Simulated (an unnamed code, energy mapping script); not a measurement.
## EuS in a distorted rock-salt structure: energy mapping under PBE+U (6.6 eV) (strain in the xy plane +4 %)

How strongly do the moments of EuS in a distorted rock-salt structure couple under PBE+U (6.6 eV)? The plan is to run several orders and fit a Heisenberg model.

Main program and level: unnamed code; PBE with U = 6.6 eV on Eu f, ortho-atomic projectors; plane waves, U on orthogonalised atomic orbitals unless named otherwise, collinear spin, no spin–orbit coupling.

### 1. The structure

Symmetry: I4/mmm, No. 139, tetragonal system. Conventional cell: a = 4.418 Å, b = 4.418 Å, c = 6.008 Å, α = 90.00°, β = 90.00°, γ = 90.00°. Nearest to Eu lie 6 S at 3.00 to 3.12 Å. Nearest to S lie 6 Eu at 3.00 to 3.12 Å. rocksalt prototype, lattice guessed from radii. Farther neighbours and most contacts between anions are not listed.

This cell was built for the study (rocksalt prototype, lattice guessed from radii), not taken from an experiment; the compound need not form in this structure.

The parent cell was relaxed beforehand in the unnamed code under PBE with U = 6.9 eV on Eu f, ortho-atomic projectors, from parallel moments.

This cell differs from the relaxed one by: strain in the xy plane +4 %. Atoms follow the cell and are not relaxed.

A Hubbard U penalises fractional filling of the shell. It raises the cost of virtual hops to the neighbours, so couplings that rest on such hops usually weaken.

### 2. Seed run in the crystal's own cell

A corrected shell can settle in several orbital fillings. One parallel run, with an occupation width a fifth wider than the orders use, therefore is to supply the occupation matrices. All orders start from them.

input.yaml

```yaml
crystal:
  lattice:
    - [0.0, 3.1241618075, 3.004001738]
    - [3.1241618075, 0.0, 3.004001738]
    - [3.1241618075, 3.1241618075, 0.0]
  atoms:
    - { symbol: Eu, position: [0.0, 0.0, 0.0], spin: 7.0 }
    - { symbol: S, position: [0.5, 0.5, 0.5] }
magnetization:
  spin_polarized: true
kpoints:
  mp_grid: { grid: [7, 7, 7] }
hamiltonian:
  xc: pbe
  hubbard:
    sites: [{ species: Eu, l: f, u_eff: 6.6 }]
    projectors: ortho-atomic
scf:
  occupations: { method: fermi_dirac, width: 0.036 }
output:
  eigenvalues: true
```

The run is started by

```bash
dft run input.yaml --threads 4 --pin off --max-ram 8192MiB --backend cpu --events-out ev --progress --plain --runs-dir out
```

Numbers of over 12 decimals in the logs are rounded to 6 here.

What it wrote:

```text
Engine: dft, aarch64-unknown-linux-gnu
Pseudopotentials: kind: paw
Pseudopotential: Eu, paw, valence charge 17, recommended cutoff 420 eV (normal), Eu.paw
Pseudopotential: S, paw, valence charge 6, recommended cutoff 420 eV (normal), S.paw
Functional definition: PBE
  parameter kappa = 0.804
  parameter beta = 0.066725
  exchange = pbe_x(kappa = kappa, mu = beta*pi^2/3)
  correlation = pbe_c(beta = beta)
Crystal: 2 atoms, lattice volume = 58.640 Å³
Basis set: ecut = 420 eV, 1155 PW (Γ)
Bands: 22, of which v1, the nominal top of the filled ones, is band 12 counted from 1 (11 counted from 0)
Symmetry: 16 space group operations
Space group: I4/mmm (ITA 139), of the structure as read, at distance tolerance 3.9e-5 Å
Magnetic group: BNS 139.531 (UNI 1191), of the structure as read, at distance tolerance 3.9e-5 Å
k-points: 40 of 343
Non-local potential: Eu, projectors of the file, l = 0: 3, l = 1: 2, l = 2: 2, l = 3: 3
Non-local potential: S, projectors of the file, l = 0: 2, l = 1: 2, l = 2: 2
PAW form: soft (Blöchl's): semilocal exchange-correlation on the pseudo side does not see the compensation charge
PAW one-centre angular grid: Eu, 590 points (default); XC on 64 Gauss nodes
PAW one-centre angular grid: S, 110 points (default); XC on 64 Gauss nodes
Initial density: superposition of atomic densities (chi_scale 0.1, normalization cell)
Initial wavefunctions: pseudopotential atomic-orbital guess
Functional: x = pbe(κ = 0.804, μ = 0.219515), c = pbe(β = 0.066725)
SCF iter   1: F=—  HF=-9670.923831 eV  |F-HF|=—  |Δ(HF+E_count)|=         —  Δρ=6.12e-2 (↑6.12e-2 ↓3.21e-2)  dr2=2.73e0  dr2_m=6.15e-1  M=7.000 μB ∫|m|=7.075 μB  β_m=0.30  ethr=3.10e-3  ⟨swp⟩=6.0  Hψ=8710  notcnv=0  defer=1
preconditioner: auto → none  [insulator: Δε(μ)=0.341 eV  Ē_g=14.616 eV  σ=0.036 eV  W_gap=0.82  n_scr=14 (ndim 8)  ℏωp=22.2 eV  f_vac=0.000  D(μ)=0.04/eV (n_scr^D=0)  ε∞_Penn≈3.3]
SCF iter   2: F=—  HF=-9671.121759 eV  |F-HF|=—  |Δ(HF+E_count)|=   1.98e-1  Δρ=2.54e-2 (↑2.54e-2 ↓1.82e-2)  dr2=2.75e-1  dr2_m=1.94e-1  M=7.000 μB ∫|m|=7.089 μB  β_m=0.36  ethr=3.10e-3  ⟨swp⟩=3.3  Hψ=4714  notcnv=0
SCF iter   3: F=—  HF=-9671.779394 eV  |F-HF|=—  |Δ(HF+E_count)|=   6.58e-1  Δρ=1.90e-2 (↑1.90e-2 ↓9.50e-3)  dr2=1.33e-1  dr2_m=7.92e-2  M=7.000 μB ∫|m|=7.120 μB  β_m=0.51  ethr=1.20e-3  ⟨swp⟩=3.0  Hψ=3561  notcnv=0
SCF iter   4: F=—  HF=-9672.443292 eV  |F-HF|=—  |Δ(HF+E_count)|=   6.64e-1  Δρ=4.42e-3 (↑4.42e-3 ↓3.22e-3)  dr2=2.86e-2  dr2_m=3.05e-3  M=7.000 μB ∫|m|=7.133 μB  β_m=0.52  ethr=5.77e-4  ⟨swp⟩=3.2  Hψ=4209  notcnv=0
[...]
preconditioner: auto → none  [insulator: Δε(μ)=1.295 eV  Ē_g=14.150 eV  σ=0.036 eV  W_gap=1.00  n_scr=14 (ndim 8)  ℏωp=22.2 eV  f_vac=0.002  D(μ)=0.00/eV (n_scr^D=0)  ε∞_Penn≈3.5]
SCF iter   2: F=—  HF=-9672.488593 eV  |F-HF|=—  |Δ(HF+E_count)|=   1.37e-3  Δρ=1.57e-3 (↑1.57e-3 ↓4.22e-4)  dr2=2.25e-3  dr2_m=2.14e-4  M=7.000 μB ∫|m|=7.129 μB  β_m=0.30  ethr=3.95e-6  ⟨swp⟩=2.6  Hψ=4276  notcnv=0
SCF iter   3: F=—  HF=-9672.487581 eV  |F-HF|=—  |Δ(HF+E_count)|=   1.01e-3  Δρ=8.21e-5 (↑6.70e-5 ↓8.21e-5)  dr2=7.33e-6  dr2_m=7.62e-7  M=7.000 μB ∫|m|=7.130 μB  β_m=0.31  ethr=3.95e-6  ⟨swp⟩=2.5  Hψ=3611  notcnv=0
SCF iter   4: F=—  HF=-9672.487579 eV  |F-HF|=—  |Δ(HF+E_count)|=   1.56e-6  Δρ=5.50e-5 (↑5.50e-5 ↓4.78e-5)  dr2=6.02e-7  dr2_m=1.02e-6  M=7.000 μB ∫|m|=7.130 μB  β_m=0.53  ethr=3.19e-8  ⟨swp⟩=2.0  Hψ=2520  notcnv=0
SCF iter   5: F=—  HF=-9672.487582 eV  |F-HF|=—  |Δ(HF+E_count)|=   2.81e-6  Δρ=2.15e-5 (↑2.07e-5 ↓2.15e-5)  dr2=2.34e-7  dr2_m=1.73e-7  M=7.000 μB ∫|m|=7.130 μB  β_m=0.57  ethr=4.35e-10  ⟨swp⟩=5.4  Hψ=7247  notcnv=0
SCF iter   6: F=-9672.487582 eV  HF=-9672.487582 eV  |F-HF|=1.14e-8  |Δ(HF+E_count)|=   4.54e-7  Δρ=3.94e-6 (↑3.94e-6 ↓3.52e-6)  dr2=4.72e-10  dr2_m=7.21e-9  M=7.000 μB ∫|m|=7.129 μB  ethr=4.35e-10  ⟨swp⟩=4.2  Hψ=6000  notcnv=0
SCF 1 converged in 6 iterations: F = -9672.487582 eV  dr2 = 4.72e-10
[...]
SCF converged after 12 iterations (6 of them in the search for the orbital order of the open f shells)
Magnetization: 7.0000 μB (15.0000 up, 8.0000 down)
Absolute magnetization: 7.1292 μB (∫|ρ↑−ρ↓|, with the PAW one-centre terms)
Spin contamination: 0.0084 ħ² per cell (⟨S²⟩ above its minimum at these occupations)
Per-site moments (μB) at R_I (Å): [(6.895258, 1.239150716925), (-0.062697, 1.239150716925)]
Free energy (F): -9672.487582 eV
Harris-Foulkes:  -9672.487582 eV  (|F-HF|=1.14e-8)
Internal energy: -9672.487582 eV  (E = F + TS)
E sigma→0 (E₀):  -9672.487582 eV
Fermi energy:    8.149960 eV
--- Per-component energies (eV) ---
  E_band       = -47.616330
  E_kinetic    = 453.887971
  E_local      = -2279.009912  (includes V_loc(G=0)·N_el)
  E_nonlocal   = 512.142694
  E_hartree    = 905.493520
  E_xc         = -273.084820
  E_vxc        = -288.660009  (∫ρ·V_xc dr)
  E_hubbard    = 0.124455  (on-site DFT+U / exact-exchange correction)
  E_vhub       = -22.782884  (the Hubbard potential's part of the band-sum identity)
  E_paw        = -6993.641007  (= ΣΔE_a)
  E_vpaw       = -234.181994  (= ΣTr[D̂ρ^β])
  E_aug_tail   = 0.000002  (compensation charges beyond the density's cutoff)
  E_ewald      = -1998.400484
  E_smearing   = -0.000000  (= −TS)
  E_closure    = -0.000000  (closes the sum)
  Σ components = -9672.487582   (vs F -9672.487582, Δ=0.00e0)
--- Band table (eV; the first three rows and the last of 80) ---
  k-point 0 ↑: bands = [... 8 lower, 6.3077, 6.4506, 6.4506, 6.4578, 7.4497, 7.4497, 7.5377, 9.5873, ... 6 higher]
  k-point 1 ↑: bands = [... 8 lower, 6.3201, 6.4298, 6.4321, 6.4541, 6.9944, 7.1604, 7.2101, 10.2257, ... 6 higher]
  k-point 2 ↑: bands = [... 8 lower, 6.3442, 6.3866, 6.3873, 6.4553, 6.5848, 6.7004, 6.7267, 10.7687, ... 6 higher]
  k-point 39 ↓: bands = [... 8 lower, 9.6610, 13.0614, 13.6091, 13.9459, 14.2378, 14.5239, 16.2600, 17.3634, ... 6 higher]
Occupation matrices written to <dir>
```

It took 3.8 s on 4 threads of Arm Neoverse V1, shared host; peak memory 0.39 GiB; 13 s of CPU time.

Read from the output:

```
final state                       : ferromagnetic
electrons in the corrected shells : 6.979 e
largest moment                    : 6.895 μB
```

### 3. Run 1 (parallel; cell A, 4 atoms)

Each cell gets its own parallel run on the same mesh, so that most of the mesh error cancels in the differences.

input.yaml

```yaml
crystal:
  lattice:
    - [0.0, -3.1241618075, -3.004001738]
    - [0.0, 3.1241618075, -3.004001738]
    - [6.248323615, 0.0, 0.0]
  atoms:
    - { symbol: Eu, position: [0.5, 0.5, 0.5], spin: 7.0 }
    - { symbol: Eu, position: [0.0, 0.0, 0.0], spin: 7.0 }
    - { symbol: S, position: [0.5, 0.5, 0.0] }
    - { symbol: S, position: [0.0, 0.0, 0.5] }
magnetization:
  spin_polarized: true
kpoints:
  mp_grid: { grid: [6, 6, 5] }
hamiltonian:
  xc: pbe
  hubbard:
    sites:
      - { species: Eu, l: f, u_eff: 6.6 }
      - { site: 0, l: f, u_eff: 6.6, starting_ns: [{ spin: up, occupation_matrix: eu1_major }, { spin: down, occupation_matrix: eu1_minor }] }
      - { site: 1, l: f, u_eff: 6.6, starting_ns: [{ spin: up, occupation_matrix: eu1_major }, { spin: down, occupation_matrix: eu1_minor }] }
    projectors: ortho-atomic
    occupation_matrices:
      eu1_major:
        matrix:
          - [0.994, 0.0, 0.0, 0.0, 0.0, 0.0, 0.0]
          - [0.0, 0.996, 0.0, 0.0, 0.0, 0.001, 0.0]
          - [0.0, 0.0, 0.996, 0.0, 0.0, 0.0, -0.001]
          - [0.0, 0.0, 0.0, 0.996, 0.0, 0.0, 0.0]
          - [0.0, 0.0, 0.0, 0.0, 0.997, 0.0, 0.0]
          - [0.0, 0.001, 0.0, 0.0, 0.0, 0.996, 0.0]
          - [0.0, 0.0, -0.001, 0.0, 0.0, 0.0, 0.996]
      eu1_minor:
        matrix:
          - [0.002, 0.0, 0.0, 0.0, 0.0, 0.0, 0.0]
          - [0.0, 0.001, 0.0, 0.0, 0.0, 0.0, 0.0]
          - [0.0, 0.0, 0.001, 0.0, 0.0, 0.0, 0.0]
          - [0.0, 0.0, 0.0, 0.001, 0.0, 0.0, 0.0]
          - [0.0, 0.0, 0.0, 0.0, 0.001, 0.0, 0.0]
          - [0.0, 0.0, 0.0, 0.0, 0.0, 0.002, 0.0]
          - [0.0, 0.0, 0.0, 0.0, 0.0, 0.0, 0.002]
scf:
  occupations: { method: fermi_dirac, width: 0.03 }
output:
  eigenvalues: true
```

What it wrote:

```text
[...]
Crystal: 4 atoms, lattice volume = 117.281 Å³
Basis set: ecut = 420 eV, 2289 PW (Γ)
Bands: 36, of which v1, the nominal top of the filled ones, is band 23 counted from 1 (22 counted from 0)
Symmetry: 16 space group operations
[...]
k-points: 39 of 180
[...]
Starting moments: Σ|m| = 14 μB on 2 of 4 sites
[...]
SCF iter   1: F=—  HF=-19341.576736 eV  |F-HF|=—  |Δ(HF+E_count)|=         —  Δρ=2.72e-1 (↑2.72e-1 ↓2.03e-1)  dr2=6.63e0  dr2_m=6.03e1  M=14.000 μB ∫|m|=14.541 μB  β_m=1.00  ethr=3.10e-3  ⟨swp⟩=6.2  Hψ=10693  notcnv=0
[...]
spin=Collinear: Resta preconditioning applied to the charge; magnetization (m = ρ↑ − ρ↓) channel mixes plain (no charge-response kernel on spin).
SCF iter   2: F=—  HF=-19328.135339 eV  |F-HF|=—  |Δ(HF+E_count)|=    1.34e1  Δρ=4.92e-2 (↑4.92e-2 ↓2.12e-2)  dr2=1.79e0  dr2_m=1.15e0  M=14.000 μB ∫|m|=14.353 μB  β_m=1.00  ethr=3.10e-3  ⟨swp⟩=4.5  Hψ=7866  notcnv=0  defer=239
[...]
SCF iter   5: F=—  HF=-19342.072238 eV  |F-HF|=—  |Δ(HF+E_count)|=    4.19e0  Δρ=5.32e-3 (↑1.19e-3 ↓5.32e-3)  dr2=1.53e-2  dr2_m=1.06e-2  M=14.000 μB ∫|m|=14.272 μB  β_m=0.30  ethr=8.75e-5  ⟨swp⟩=4.4  Hψ=6480  notcnv=0  defer=263
[...]
spin-set hold released at iteration 5 (site moments contracting): the magnetisation degrees of freedom join the quasi-Newton model from the next iteration; the mixer history was flushed
SCF iter   6: F=—  HF=-19343.457026 eV  |F-HF|=—  |Δ(HF+E_count)|=    1.38e0  Δρ=5.41e-3 (↑3.19e-3 ↓5.41e-3)  dr2=3.69e-3  dr2_m=1.95e-2  M=14.000 μB ∫|m|=14.263 μB  β_m=0.60  ethr=3.33e-5  ⟨swp⟩=4.7  Hψ=6605  notcnv=0  defer=260
[...]
SCF iter  13: F=-19344.975013 eV  HF=-19344.975013 eV  |F-HF|=4.80e-9  |Δ(HF+E_count)|=   2.45e-8  Δρ=1.04e-6 (↑1.04e-6 ↓8.05e-7)  dr2=6.40e-9  dr2_m=3.78e-11  M=14.000 μB ∫|m|=14.258 μB  ethr=3.22e-11  ⟨swp⟩=1.8  Hψ=7560  notcnv=0
SCF 1 converged in 13 iterations: F = -19344.975013 eV  dr2 = 6.40e-9
[...]
SCF converged after 13 iterations
an eigenvalue changed by more than its tolerance at an iteration that met the thresholds in force, so the SCF went on 2 times, its first undamped step at iteration 12: the last check found none over its tolerance
Magnetization: 14.0000 μB (30.0000 up, 16.0000 down)
Absolute magnetization: 14.2580 μB (∫|ρ↑−ρ↓|, with the PAW one-centre terms)
[...]
Per-site moments (μB) at R_I (Å): [(6.895251, 1.239150716925), (6.895251, 1.239150716925), (-0.062631, 1.239150716925), (-0.062631, 1.239150716925)]
Free energy (F): -19344.975013 eV
[...]
Internal energy: -19344.975013 eV  (E = F + TS)
E sigma→0 (E₀):  -19344.975013 eV
Fermi energy:    8.131051 eV
[...]
--- Specified on-site occupations, and those of the state reported ---
  electrons in the specified blocks: 13.9620 specified, 13.9586 found
  site 1 (l=f) ↓: largest change of an orbital's occupation 0.0010; electrons 0.0100 specified, 0.0086 found; spectral distance 0.0012
[...]
site 1 (l=f) ↑: largest change of an orbital's occupation 0.0005; electrons 6.9710 specified, 6.9707 found; spectral distance 0.0009
[...]
--- Band table (eV; the first three rows and the last of 78) ---
  k-point 0 ↑: bands = [... 19 lower, 6.4011, 6.4027, 6.4237, 6.4506, 6.4507, 6.4578, 7.0845, 7.0931, ... 9 higher]
  k-point 1 ↑: bands = [... 19 lower, 6.4005, 6.4094, 6.4103, 6.4400, 6.4420, 6.4471, 7.0125, 7.0846, ... 9 higher]
  k-point 2 ↑: bands = [... 19 lower, 6.3978, 6.4030, 6.4152, 6.4199, 6.4222, 6.4642, 6.6184, 7.1086, ... 9 higher]
  k-point 38 ↓: bands = [... 19 lower, 12.1982, 13.1939, 13.3048, 13.8562, 13.9375, 14.9023, 14.9649, 15.2838, ... 9 higher]
Occupation matrices written to <dir>
```

Run time: 12 s. Hardware: 4 threads; peak memory 0.62 GiB; 42 s of CPU time.

Spin moment in the sphere by atom:

| atom | spin moment in the sphere (μB) |
| --- | --- |
| Eu1 | 6.90 |
| Eu2 | 6.90 |
| S3 | -0.06 |
| S4 | -0.06 |

The run ends ferromagnetic.

### 4. Compensated +− start in cell A (4 atoms)

This order reverses 4 of the 8 neighbours at 4.33 Å, 4 of the 4 neighbours at 4.42 Å and 0 of the 4 neighbours at 6.25 Å, counted for an average magnetic atom.

Edit input.yaml of step 3 so:

```diff
@@ -7,3 +7,3 @@
     - { symbol: Eu, position: [0.5, 0.5, 0.5], spin: 7.0 }
-    - { symbol: Eu, position: [0.0, 0.0, 0.0], spin: 7.0 }
+    - { symbol: Eu, position: [0.0, 0.0, 0.0], spin: -7.0 }
     - { symbol: S, position: [0.5, 0.5, 0.0] }
@@ -20,3 +20,3 @@
       - { site: 0, l: f, u_eff: 6.6, starting_ns: [{ spin: up, occupation_matrix: eu1_major }, { spin: down, occupation_matrix: eu1_minor }] }
-      - { site: 1, l: f, u_eff: 6.6, starting_ns: [{ spin: up, occupation_matrix: eu1_major }, { spin: down, occupation_matrix: eu1_minor }] }
+      - { site: 1, l: f, u_eff: 6.6, starting_ns: [{ spin: up, occupation_matrix: eu1_minor }, { spin: down, occupation_matrix: eu1_major }] }
     projectors: ortho-atomic
```

What it wrote:

```text
[...]
Crystal: 4 atoms, lattice volume = 117.281 Å³
Basis set: ecut = 420 eV, 2289 PW (Γ)
Bands: 36, of which v1, the nominal top of the filled ones, is band 23 counted from 1 (22 counted from 0)
Symmetry: 8 space group operations
[...]
k-points: 39 of 180
[...]
Starting moments: Σ|m| = 14 μB on 2 of 4 sites
Starting magnetic order: antiferromagnet; a translation exchanges its spin sublattices: spin-degenerate at every k-point
[...]
the translation (0.5, 0.5, 0.5) carries every atom to within crystal.symmetry.tolerance of an atom of its element with the starting moment reversed, but both spin channels are solved: the dense FFT box has an odd point count along it
SCF iter   1: F=—  HF=-19341.735830 eV  |F-HF|=—  |Δ(HF+E_count)|=         —  Δρ=2.40e-1 (↑2.40e-1 ↓2.40e-1)  dr2=6.64e0  dr2_m=6.03e1  M=0.000 μB ∫|m|=14.361 μB  β_m=1.00  ethr=3.10e-3  ⟨swp⟩=6.1  Hψ=10867  notcnv=0
[...]
SCF iter  14: F=-19344.968375 eV  HF=-19344.968375 eV  |F-HF|=7.21e-9  |Δ(HF+E_count)|=   1.70e-8  Δρ=1.35e-6 (↑7.91e-7 ↓1.35e-6)  dr2=6.21e-9  dr2_m=3.24e-10  M=0.000 μB ∫|m|=14.133 μB  ethr=1.97e-11  ⟨swp⟩=1.9  Hψ=7722  notcnv=0
SCF 1 converged in 14 iterations: F = -19344.968375 eV  dr2 = 6.21e-9
[...]
SCF converged after 14 iterations
[...]
Magnetization: 0.0000 μB (23.0000 up, 23.0000 down)
Absolute magnetization: 14.1333 μB (∫|ρ↑−ρ↓|, with the PAW one-centre terms)
[...]
Per-site moments (μB) at R_I (Å): [(6.892000, 1.239150716925), (-6.891993, 1.239150716925), (0.023858, 1.239150716925), (-0.023858, 1.239150716925)]
Free energy (F): -19344.968375 eV
[...]
Internal energy: -19344.968375 eV  (E = F + TS)
E sigma→0 (E₀):  -19344.968375 eV
Fermi energy:    8.141633 eV
[...]
--- Specified on-site occupations, and those of the state reported ---
  electrons in the specified blocks: 13.9620 specified, 13.9614 found
[...]
--- Band table (eV; the first three rows and the last of 78) ---
  k-point 0 ↑: bands = [... 19 lower, 6.6974, 7.1619, 7.2615, 7.3273, 8.9722, 9.7727, 10.6711, 10.7571, ... 9 higher]
  k-point 1 ↑: bands = [... 19 lower, 6.6423, 6.8061, 7.2184, 7.2728, 9.0808, 10.2492, 10.5358, 11.0194, ... 9 higher]
  k-point 2 ↑: bands = [... 19 lower, 6.5002, 6.5618, 7.1629, 7.2033, 9.3500, 10.1039, 10.8070, 11.5756, ... 9 higher]
  k-point 38 ↓: bands = [... 19 lower, 6.4597, 6.4805, 6.5488, 6.6485, 10.4828, 10.5001, 12.0032, 12.0304, ... 9 higher]
Occupation matrices written to <dir>
```

It took 10 s on 4 threads; peak memory 0.65 GiB.

Spin moment in the sphere by atom:

| atom | spin moment in the sphere (μB) |
| --- | --- |
| Eu1 | 6.89 |
| Eu2 | -6.89 |
| S3 | 0.02 |
| S4 | -0.02 |

The run ends antiferromagnetic, 3.32 meV a magnetic atom above the parallel order of its cell.

### 5. Order 3: parallel, cell B of 4 atoms

The parallel order again, as the reference for this cell.

This run holds the same structure in another cell (c 6.248 → 7.458 Å, α 90.0 → 75.1°, β 90.0 → 75.1°, γ 92.2 → 61.3°).

Edit input.yaml of step 4 so:

```diff
@@ -3,9 +3,9 @@
     - [0.0, -3.1241618075, -3.004001738]
-    - [0.0, 3.1241618075, -3.004001738]
-    - [6.248323615, 0.0, 0.0]
+    - [-3.1241618075, 0.0, -3.004001738]
+    - [3.1241618075, 3.1241618075, -6.008003476]
   atoms:
     - { symbol: Eu, position: [0.5, 0.5, 0.5], spin: 7.0 }
-    - { symbol: Eu, position: [0.0, 0.0, 0.0], spin: -7.0 }
-    - { symbol: S, position: [0.5, 0.5, 0.0] }
-    - { symbol: S, position: [0.0, 0.0, 0.5] }
+    - { symbol: Eu, position: [0.0, 0.0, 0.0], spin: 7.0 }
+    - { symbol: S, position: [0.75, 0.75, 0.75] }
+    - { symbol: S, position: [0.25, 0.25, 0.25] }
 magnetization:
@@ -13,3 +13,3 @@
 kpoints:
-  mp_grid: { grid: [6, 6, 5] }
+  mp_grid: { grid: [7, 7, 7] }
 hamiltonian:
@@ -20,3 +20,3 @@
       - { site: 0, l: f, u_eff: 6.6, starting_ns: [{ spin: up, occupation_matrix: eu1_major }, { spin: down, occupation_matrix: eu1_minor }] }
-      - { site: 1, l: f, u_eff: 6.6, starting_ns: [{ spin: up, occupation_matrix: eu1_minor }, { spin: down, occupation_matrix: eu1_major }] }
+      - { site: 1, l: f, u_eff: 6.6, starting_ns: [{ spin: up, occupation_matrix: eu1_major }, { spin: down, occupation_matrix: eu1_minor }] }
     projectors: ortho-atomic
```

What it wrote:

```text
[...]
Crystal: 4 atoms, lattice volume = 117.281 Å³
Basis set: ecut = 420 eV, 2295 PW (Γ)
Bands: 36, of which v1, the nominal top of the filled ones, is band 23 counted from 1 (22 counted from 0)
Symmetry: 8 space group operations
[...]
k-points: 100 of 343
[...]
Starting moments: Σ|m| = 14 μB on 2 of 4 sites
[...]
k-point 0 ↑: bands = [... 19 lower, 6.3497, 6.4169, 6.4329, 6.4505, 6.4505, 6.4525, 6.4577, 6.4579, ... 9 higher]
  k-point 1 ↑: bands = [... 19 lower, 6.3553, 6.4434, 6.4449, 6.4472, 6.4549, 6.4555, 6.4600, 6.4685, ... 9 higher]
  k-point 2 ↑: bands = [... 19 lower, 6.3685, 6.4297, 6.4320, 6.4540, 6.4556, 6.4970, 6.5402, 6.5604, ... 9 higher]
  k-point 99 ↓: bands = [... 19 lower, 12.6090, 13.1762, 13.3761, 14.1618, 14.5405, 14.6769, 14.8427, 14.9292, ... 9 higher]
Occupation matrices written to <dir>
[key lines of the parts left out:]
SCF converged after 13 iterations
Magnetization: 14.0000 μB (30.0000 up, 16.0000 down)
Free energy (F): -19344.975324 eV
Fermi energy:    8.153850 eV
```

The job ended after 29 s (4 threads; peak memory 0.97 GiB).

The run ends ferromagnetic. For each magnetic atom its energy differs from the parallel run of the first cell by -0.16 meV, an error that one common reference would have brought in.

(Continued in part 2 of 3.)

[Logs and program files are shortened in this print: banners, set-up blocks, solver, clock and traceback lines can be left out without a mark of their own.]

[Logs are printed without paths, hosts, clocks, repeated set-up lines and the standing remarks that a program may print on its own settings, such as how far it seeks lower states.]

[Hosts, paths, dates, database ids (printed as entryN), source tags and the programs' standing remarks are cut or masked in the printed files.]

[Where a cell is said to come from a database of computed structures, the database is the Materials Project.]
